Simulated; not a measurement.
**How fast states decay through Y2MoWN6**

Wanted: the relaxed cell of Y2MoWN6, its band edges and its decay constants. It is built by putting Mo for part of the W in the YWN3 structure of space group Cmcm, with the volume rescaled by atomic radii. The parent structure comes from the Materials Project.

Method: r2SCAN DFT, plane waves, PAW files, in the first sound run; inputs show where later runs differ.

Report form: the programs' logs are mostly left out.

The structure was built from a prototype and need not be the compound's stable phase.

## (1) The structure

Symmetry: Amm2, No. 38, orthorhombic system. Conventional cell: a = 6.042 Å, b = 3.447 Å, c = 13.191 Å, α = 90.00°, β = 90.00°, γ = 90.00°. Nearest to Y lie 7 N at 2.39 to 2.49 Å. Y has 7 N at 2.39 to 2.49 Å nearest. Mo has 4 N at 1.83 to 1.94 Å nearest. W has 4 N at 1.83 to 1.94 Å nearest. N has 1 Mo at 1.83 Å and 3 Y at 2.39 to 2.48 Å nearest. N has 1 W at 1.83 Å and 3 Y at 2.39 to 2.48 Å nearest. It derives from YWN3. Mo for part of the W in the YWN3 structure of space group Cmcm. Farther neighbours and most contacts between anions are not listed.

Coordinates:

```
Y Mo W N
1.0
     1.72365   -6.59527    0.00000
     1.72365    6.59527    0.00000
     0.00000    0.00000    6.04226
Y Mo W N
2 1 1 6
Cartesian
  1.7237 -2.4438 1.5106
  1.7237 2.4438 4.5317
  1.7237 5.6627 4.5317
  1.7237 -5.6627 1.5106
  1.7237 4.4844 5.9336
  1.7237 -4.4844 2.9124
  1.7237 -0.0427 4.5317
  1.7237 -4.4844 0.1087
  1.7237 4.4844 3.1298
  1.7237 0.0427 1.5106
```

## (2) Cell and atoms at rest

The substituted atoms don't fit the parent's cell, so cell and atoms relax together. A small smearing keeps the run stable in case the gap closes on the way.

input.yaml reads:

```yaml
crystal:
  lattice:
    - [1.7236543196, -6.5952672691, 0.0]
    - [1.7236543196, 6.5952672691, 0.0]
    - [0.0, 0.0, 6.0422606373]
  atoms:
    - { symbol: "Y", position: [0.68527, 0.31473, 0.25] }
    - { symbol: "Y", position: [0.31473, 0.68527, 0.75] }
    - { symbol: Mo, position: [0.0707, 0.9293, 0.75] }
    - { symbol: W, position: [0.9293, 0.0707, 0.25] }
    - { symbol: "N", position: [0.16003, 0.83997, 0.98201] }
    - { symbol: "N", position: [0.83997, 0.16003, 0.48201] }
    - { symbol: "N", position: [0.50324, 0.49676, 0.75] }
    - { symbol: "N", position: [0.83997, 0.16003, 0.01799] }
    - { symbol: "N", position: [0.16003, 0.83997, 0.51799] }
    - { symbol: "N", position: [0.49676, 0.50324, 0.25] }
kpoints:
  mp_grid: { grid: [6, 6, 4] }
scf:
  occupations: { method: gaussian, width: 0.03 }
hamiltonian:
  xc: r2scan
output:
  forces: true
  stress: true
relax:
  f_tol: 0.02
  max_steps: 60
  cell: {}
```

On the command line:

```console
$ dft run input.yaml --threads 2 --pin off --max-ram 4096MiB --backend cpu --events-out ev --progress --plain --runs-dir out
```

Elapsed: 3 min, on 2 threads of Arm Neoverse V1, shared host; peak memory 0.98 GiB.

The steps of the relaxation:

```csv
step,energy less that of the first step (eV),largest force component (eV/Å),pressure (GPa),volume (Å³)
1,0.0000,0.8827,-3.18,137.38
2,-0.0273,0.2125,0.74,135.09
3,-0.0297,0.1759,0.27,135.58
4,-0.0317,0.0702,-0.05,135.86
5,-0.0318,0.0225,0.02,135.82
6,-0.0318,0.0161,0.01,135.83
7*,-0.0311,0.0161,0.01,135.83
```

Relaxation steps marked * repeat the geometry before them on a plane-wave basis chosen anew for their cell, so energy and pressure can jump there.

Forces are held to the 4 operations that the run works with; a distortion that breaks them can't arise in this run.

```csv
"conventional cell, symmetrised",before,after,change
a (Å),6.042,6.024,-0.3 %
b (Å),3.447,3.434,-0.4 %
c (Å),13.191,13.132,-0.4 %
volume (Å³/atom),13.74,13.58,-1.1 %
```

The atoms that moved most (Å, as changes of fractional coordinates times the final cell):

```csv
atom,dx,dy,dz,length
Y2,0.000,-0.013,0.000,0.013
Y1,0.000,0.013,0.000,0.013
Mo3,0.000,-0.012,0.000,0.012
N9,0.000,0.007,0.006,0.009
N5,0.000,0.007,-0.006,0.009
N7,0.000,-0.007,0.000,0.007
```

Final coordinates:

```xyz
10
Lattice="1.7171 -6.5659 0.0000 1.7171 6.5659 0.0000 0.0000 0.0000 6.0236" Properties=species:S:1:pos:R:3 pbc="T T T"
Y     1.7171   -2.4202    1.5059
Y     1.7171    2.4198    4.5177
Mo    1.7171    5.6253    4.5177
W     1.7171   -5.6333    1.5059
N     1.7171    4.4710    5.9097
N     1.7171   -4.4647    2.8985
N     1.7171   -0.0492    4.5177
N     1.7171   -4.4647    0.1133
N     1.7171    4.4710    3.1257
N     1.7171    0.0449    1.5059
```

This step gave:

- free energy: -25404.7339 eV
- Fermi energy: 11.93 eV
- pressure: 0.01130 GPa

The largest force component on a free atom ends at 0.016 eV/Å.

## (3) The bulk crystal and its band edges

The energy window and the wavevectors of the next steps follow from the band edges, so these are searched first, off the mesh as well.

input.yaml reads:

```yaml
crystal:
  lattice:
    - [1.7171217378, -6.5658734711, 0.0]
    - [1.7171217378, 6.5658734711, 0.0]
    - [0.0, 0.0, 6.0236103104]
  atoms:
    - { symbol: "Y", position: [0.6843004288, 0.3156995712, 0.25] }
    - { symbol: "Y", position: [0.3157259336, 0.6842740664, 0.75] }
    - { symbol: Mo, position: [0.0716280886, 0.9283719114, 0.75] }
    - { symbol: W, position: [0.9289867905, 0.0710132095, 0.25] }
    - { symbol: "N", position: [0.1595255306, 0.8404744694, 0.9810916061] }
    - { symbol: "N", position: [0.8399898226, 0.1600101774, 0.4811955207] }
    - { symbol: "N", position: [0.5037484967, 0.4962515033, 0.75] }
    - { symbol: "N", position: [0.8399898226, 0.1600101774, 0.0188044793] }
    - { symbol: "N", position: [0.1595255306, 0.8404744694, 0.5189083939] }
    - { symbol: "N", position: [0.4965795555, 0.5034204445, 0.25] }
kpoints:
  mp_grid: { grid: [8, 8, 4] }
  band_path: { path: [VBM, CBM], npoints: 30 }
scf:
  occupations: { method: fixed }
hamiltonian:
  xc: r2scan
output:
  eigenvalues: true
  write_potential: true
  write_density: true
  volumetric_format: npy
  elf: true
```

It took 2.4 min on 2 threads; peak memory 1 GiB.

Numbers from this step:

```
free energy         : -25404.7347 eV
Fermi energy        : 11.35 eV
gap on the k-mesh   : 1.155 eV
gap on path         : 1.155 eV, by band count; negative where bands overlap
direct gap on path  : 1.612 eV
edge places on path : 0, 0.9456 1/A along the path
```

Electronic bands along the path, in eV, zero at the Fermi level (highest filled level under fixed occupations); v1 is the highest filled band, c1 the lowest empty one:

```csv
point,v4,v3,v2,v1,c1,c2,c3,c4
VBM,-1.31,-1.24,-0.78,0.00,1.61,1.75,2.22,3.14
halfway,-1.89,-1.05,-0.80,-0.42,2.01,2.19,2.89,3.07
CBM,-1.68,-1.47,-0.99,-0.70,1.16,1.98,2.50,2.54
```

Valence density in the ac plane of the conventional cell at fractional y = 0.000, with atoms of Y and Mo and W and N within 0.2 Å of it. It is the smooth field of the valence electrons, not physical close to the nuclei.

Ten even steps from '_' (0.0 e/Å³) to '@' (6.4 e/Å³), each cell a mean:
```
____________..--++++::____________
____________::%%@@@@++..__________
______..::::::==**++--::::..______
____..--++++::........==++==::____
______::----..________::----..____
__________________________________
____________..--====::____________
____________::++++++--____________
______________::----..____________
__________________________________
....____________....____________..
++--..________--====..________::==
==::__________::==--..________..--
________________..________________
..______________________________..
==--..________________________::==
++==..________________________--++
--::__________________________..::
______....________________..______
____::====::__________..====--..__
....::====::__________..====--::..
##++::....______________......==**
##**::______________________..==##
--::__________________________..--
```
Columns run along a (6.0 Å), rows up along c (13.1 Å), edges of the conventional cell, whose origin can differ from the input's. Atoms in or near the plane, at fractional coordinates: Y at (0.00, 0.32), Y at (0.50, 0.68), Mo at (0.50, 0.93), W at (0.00, 0.07), N at (0.73, 0.84), N at (0.23, 0.16), N at (0.50, 0.50), N at (0.77, 0.16), N at (0.27, 0.84), N at (0.00, 0.50).

Electrostatic potential energy in the ac plane of the conventional cell at fractional y = 0.000, with atoms of Y and Mo and W and N within 0.2 Å of it. With pseudopotentials it is smooth inside the atoms' cores, unlike the true potential.

Ten even steps from '0' (-54 eV) to '9' (16 eV), each cell a mean:
```
88999863125899998
99999840002799999
99986662114667999
99840158777301799
99974489998635899
99999988778999999
99999863225799999
99999841003689999
99999864235899999
99999998888999999
78999999889999997
04999994127999971
36999995137999984
89999999899999999
67899999999999986
12689999999999742
01589999999998631
35789999999999864
88988999999998888
99621599999731489
56621599999731476
01578999999988730
01589999999999620
35789998788999864
```
Columns run along a (6.0 Å; values clipped at the 3rd and 97th percentile), rows up along c (13.1 Å), edges of the conventional cell, whose origin can differ from the input's. Atoms in or near the plane, at fractional coordinates: Y at (0.00, 0.32), Y at (0.50, 0.68), Mo at (0.50, 0.93), W at (0.00, 0.07), N at (0.73, 0.84), N at (0.23, 0.16), N at (0.50, 0.50), N at (0.77, 0.16), N at (0.27, 0.84), N at (0.00, 0.50).

ELF in the ac plane of the conventional cell at fractional y = 0.000, with atoms of Y and Mo and W and N within 0.2 Å of it. It is the smooth field of the valence electrons, not physical close to the nuclei.

Ten even steps from '_' (0.02) to '@' (0.83), each cell a mean:
```
____________==####%%**::__________
____::====--++%%++####--==++--..__
__--##@@%%##++**##**++**%%@@%%++..
..++@@%%==++%%++::--####--**@@%%::
__==@@@@%%%%%%++..--##%%##@@@@##..
__..==**##++----==----==**##++--__
__________..**@@@@@@%%--__________
__________::%%@@**%%@@++__________
____________++@@@@@@##::__________
==--..______..::==--..______..::==
%%%%**::__..++%%%%%%##--____==##%%
--%%%%==__==@@%%++**@@**....##@@++
##@@%%--__==%%%%++##@@**....**@@%%
**++--____..++##%%%%**--____::++**
++==..______..::--::..________--++
@@@@##..____________________==@@@@
**@@%%::____________________++@@%%
%%##==..::::..________..::..::**%%
::--++%%@@%%**::____==##%%%%**==::
::**@@****@@@@++__::##@@##++%%%%--
--++%%**++@@@@++__::##@@##++##**==
++**++##%%%%++::__..==##%%%%++**++
==##++::--::..________..--::--##++
**++::________......________..==**
```
Columns run along a (6.0 Å), rows up along c (13.1 Å), edges of the conventional cell, whose origin can differ from the input's. Atoms in or near the plane, at fractional coordinates: Y at (0.00, 0.32), Y at (0.50, 0.68), Mo at (0.50, 0.93), W at (0.00, 0.07), N at (0.73, 0.84), N at (0.23, 0.16), N at (0.50, 0.50), N at (0.77, 0.16), N at (0.27, 0.84), N at (0.00, 0.50).

The searched edges give 1.16 eV, as on the mesh.

## (4) Complex bands, plane (001), k-mesh 4×8×8

This step: r2SCAN DFT, plane waves, PAW files; complex bands by layer matching along the plane's normal.

The same crystal is laid in a cell whose first two vectors span the (001) plane (indices of the standard conventional cell, whose axes can be ordered otherwise than in the bulk input). At fixed energy and wavevector in the plane the solver finds all kz, real and complex. A few wavevectors are listed, (0, 0), (0, -0.5) and (0.5, 0) in units of the plane's reciprocal vectors; the slowest state needn't be among them.

input.yaml reads:

```yaml
crystal:
  lattice:
    - [6.02361031, 0.0, 0.0]
    - [0.0, 3.434243476, 0.0]
    - [0.0, 1.717121738, 6.565873471]
  atoms:
    - { symbol: "Y", position: [0.25, 0.6843004288, 0.6313991424] }
    - { symbol: "Y", position: [0.75, 0.3157259336, 0.3685481328] }
    - { symbol: Mo, position: [0.75, 0.0716280886, 0.8567438228] }
    - { symbol: W, position: [0.25, 0.9289867905, 0.142026419] }
    - { symbol: "N", position: [0.9810916061, 0.1595255306, 0.6809489388] }
    - { symbol: "N", position: [0.4811955207, 0.8399898226, 0.3200203548] }
    - { symbol: "N", position: [0.75, 0.5037484967, 0.9925030066] }
    - { symbol: "N", position: [0.0188044793, 0.8399898226, 0.3200203548] }
    - { symbol: "N", position: [0.5189083939, 0.1595255306, 0.6809489388] }
    - { symbol: "N", position: [0.25, 0.4965795555, 0.006840889] }
kpoints:
  mp_grid: { grid: [4, 8, 8] }
scf:
  occupations: { method: fixed }
hamiltonian:
  xc: r2scan
output:
  eigenvalues: true
  transmission:
    leads: [[0, 0]]
    kpoints: [[0.0, 0.0], [0.0, -0.5], [0.5, 0.0]]
    e_range: [-1.0, 2.16]
    de: 0.06
```

The job ended after 2.5 min (2 threads; peak memory 0.95 GiB; 4.3 min of CPU time).

Numbers from this step:

```yaml
level_to_which_the_leads_are_filled: 0.5777 eV from the Fermi level
decay_constant_at_the_filling_level_zone_centre: 0.3848 Å⁻¹
decay_constant_at_the_filling_level_slowest_listed_point: 0.3848 Å⁻¹
```

K parallel (0, 0); values up to 1.5 1/Å, a degenerate pair printed once or twice; energies at which all values exceed this have no row. Table of Im kz of the slowest decaying states by energy, zero at the highest filled level on the SCF mesh:

```csv
energy (eV),decay 1 (Å⁻¹),decay 2 (Å⁻¹),decay 3 (Å⁻¹),decay 4 (Å⁻¹)
-1.00,0.106,0.450,0.572,0.577
-0.88,0.0885,0.128,0.454,0.573
-0.76,0.231,0.457,0.573,0.575
-0.64,0.291,0.446,0.473,0.572
-0.52,0.335,0.437,0.486,0.569
-0.40,0.369,0.431,0.495,0.564
-0.28,0.122,0.397,0.426,0.501
-0.10,0.176,0.419,0.431,0.503
0.02,0.316,0.414,0.449,0.514
0.14,0.409,0.465,0.473,0.518
0.26,0.403,0.480,0.512,0.521
0.38,0.396,0.492,0.496,0.524
0.50,0.389,0.478,0.503,0.527
0.62,0.380,0.456,0.513,0.531
0.74,0.371,0.430,0.522,0.529
0.86,0.359,0.399,0.522,0.530
0.98,0.346,0.361,0.516,0.537
1.10,0.312,0.330,0.509,0.542
1.22,0.242,0.309,0.501,0.530
1.40,0.266,0.489,0.511,0.531
1.52,0.225,0.481,0.499,0.526
1.64,0.0894,0.162,0.472,0.487
1.76,0.180,0.462,0.476,0.517
1.88,0.210,0.452,0.464,0.512
2.00,0.210,0.441,0.454,0.507
2.12,0.173,0.421,0.429,0.466
```

K parallel (0, -0.5); values up to 1.5 1/Å, a degenerate pair printed once or twice; energies at which all values exceed this have no row. The Im kz of the slowest decaying states by energy, zero at the highest filled level on the SCF mesh:

```csv
energy (eV),decay 1 (Å⁻¹),decay 2 (Å⁻¹),decay 3 (Å⁻¹),decay 4 (Å⁻¹)
-1.000,0.0796,0.324,0.344,1.20
-0.820,0.234,0.287,0.367,1.19
-0.580,0.305,0.388,1.17,1.38
-0.400,0.360,0.399,1.11,1.20
-0.220,0.391,0.407,1.05,1.22
0.020,0.413,0.418,0.991,1.23
0.200,0.414,0.432,0.952,1.24
0.380,0.411,0.437,0.447,0.915
0.620,0.401,0.434,0.469,0.868
0.800,0.384,0.432,0.478,0.835
0.980,0.353,0.428,0.485,0.804
1.220,0.295,0.305,0.420,0.490
1.400,0.321,0.343,0.411,0.493
1.580,0.311,0.338,0.399,0.493
1.820,0.268,0.287,0.378,0.492
2.000,0.178,0.357,0.490,0.706
```

K parallel (0.5, 0); values up to 1.5 1/Å, a degenerate pair printed once or twice; energies at which all values exceed this have no row. Table of Im kz of the slowest decaying states by energy, zero at the highest filled level on the SCF mesh:

```csv
energy (eV),decay 1 (Å⁻¹),decay 2 (Å⁻¹),decay 3 (Å⁻¹),decay 4 (Å⁻¹)
-1.00,0.334,0.339,0.360,0.373
-0.82,0.360,0.360,0.426,0.428
-0.70,0.372,0.373,0.459,0.465
-0.52,0.386,0.389,0.501,0.514
-0.40,0.394,0.398,0.526,0.529
-0.22,0.404,0.408,0.541,0.560
-0.04,0.411,0.417,0.553,0.571
0.02,0.413,0.419,0.556,0.574
0.08,0.415,0.421,0.560,0.577
0.26,0.420,0.426,0.568,0.571
0.38,0.422,0.428,0.565,0.572
0.56,0.424,0.431,0.556,0.575
0.74,0.424,0.432,0.546,0.561
0.86,0.424,0.432,0.539,0.552
1.04,0.423,0.431,0.528,0.538
1.16,0.421,0.429,0.519,0.529
1.34,0.417,0.426,0.505,0.514
1.52,0.412,0.422,0.489,0.497
1.64,0.407,0.418,0.477,0.485
1.82,0.399,0.411,0.457,0.465
1.94,0.393,0.406,0.441,0.451
2.12,0.381,0.397,0.412,0.425
```

At the listed wavevectors the last open channel is at -0.04 eV and the next at +1.40 eV on the grid. At +0.56 eV, the grid energy nearest the filling level (the middle of the gap on the SCF mesh), the slowest state at the listed wavevectors decays with κ = 0.385 Å⁻¹, its amplitude falling by e over 2.6 Å. Through 1 nm of this crystal that state's transmission falls by exp(−2 × 0.385 Å⁻¹ × 10 Å) = 4.5e-4.

## (5) Decay over the two-dimensional zone

The listed points could miss the slowest state, so one energy near mid-gap is solved on a mesh of 6×10.

input.yaml: that of step 4 with these lines changed.

```diff
@@ -24,6 +24,2 @@
   eigenvalues: true
-  transmission:
-    leads: [[0, 0]]
-    kpoints: [[0.0, 0.0], [0.0, -0.5], [0.5, 0.0]]
-    e_range: [-1.0, 2.16]
-    de: 0.06
+  transmission: { leads: [[0, 0]], kmesh: [6, 10], e_range: [0.58, 0.59], de: 0.05 }
```

It took 1.9 min on 2 threads; peak memory 1 GiB.

Numbers from this step:

| Property | Result |
| --- | --- |
| least decay constant on the mesh | 0.3834 Å⁻¹ |

Slowest decay constant (1/Å; 0 where a channel is open) over k1 and k2. At 0.5800 eV from the Fermi level.

Ten even steps from '0' (0.383) to '9' (0.462):
```
555655
933433
744444
454145
564046
454145
744444
933433
555655
664246
```
Columns: k1 (b1) from -0.5 to 0.333; rows upwards: k2 (b2) from -0.5 to 0.4.

The least value on the mesh is 0.383 Å⁻¹ at +0.58 eV. At that energy the listed points give about 0.383 Å⁻¹ by interpolation, so the mesh holds no clearly slower state.

(Continued in part 2 of 2.)

[Logs are printed without paths, hosts, clocks, repeated set-up lines and the standing remarks that a program may print on its own settings, such as how far it seeks lower states.]

[Hosts, paths, dates, database ids (printed as entryN), source tags and the programs' standing remarks are cut or masked in the printed files.]
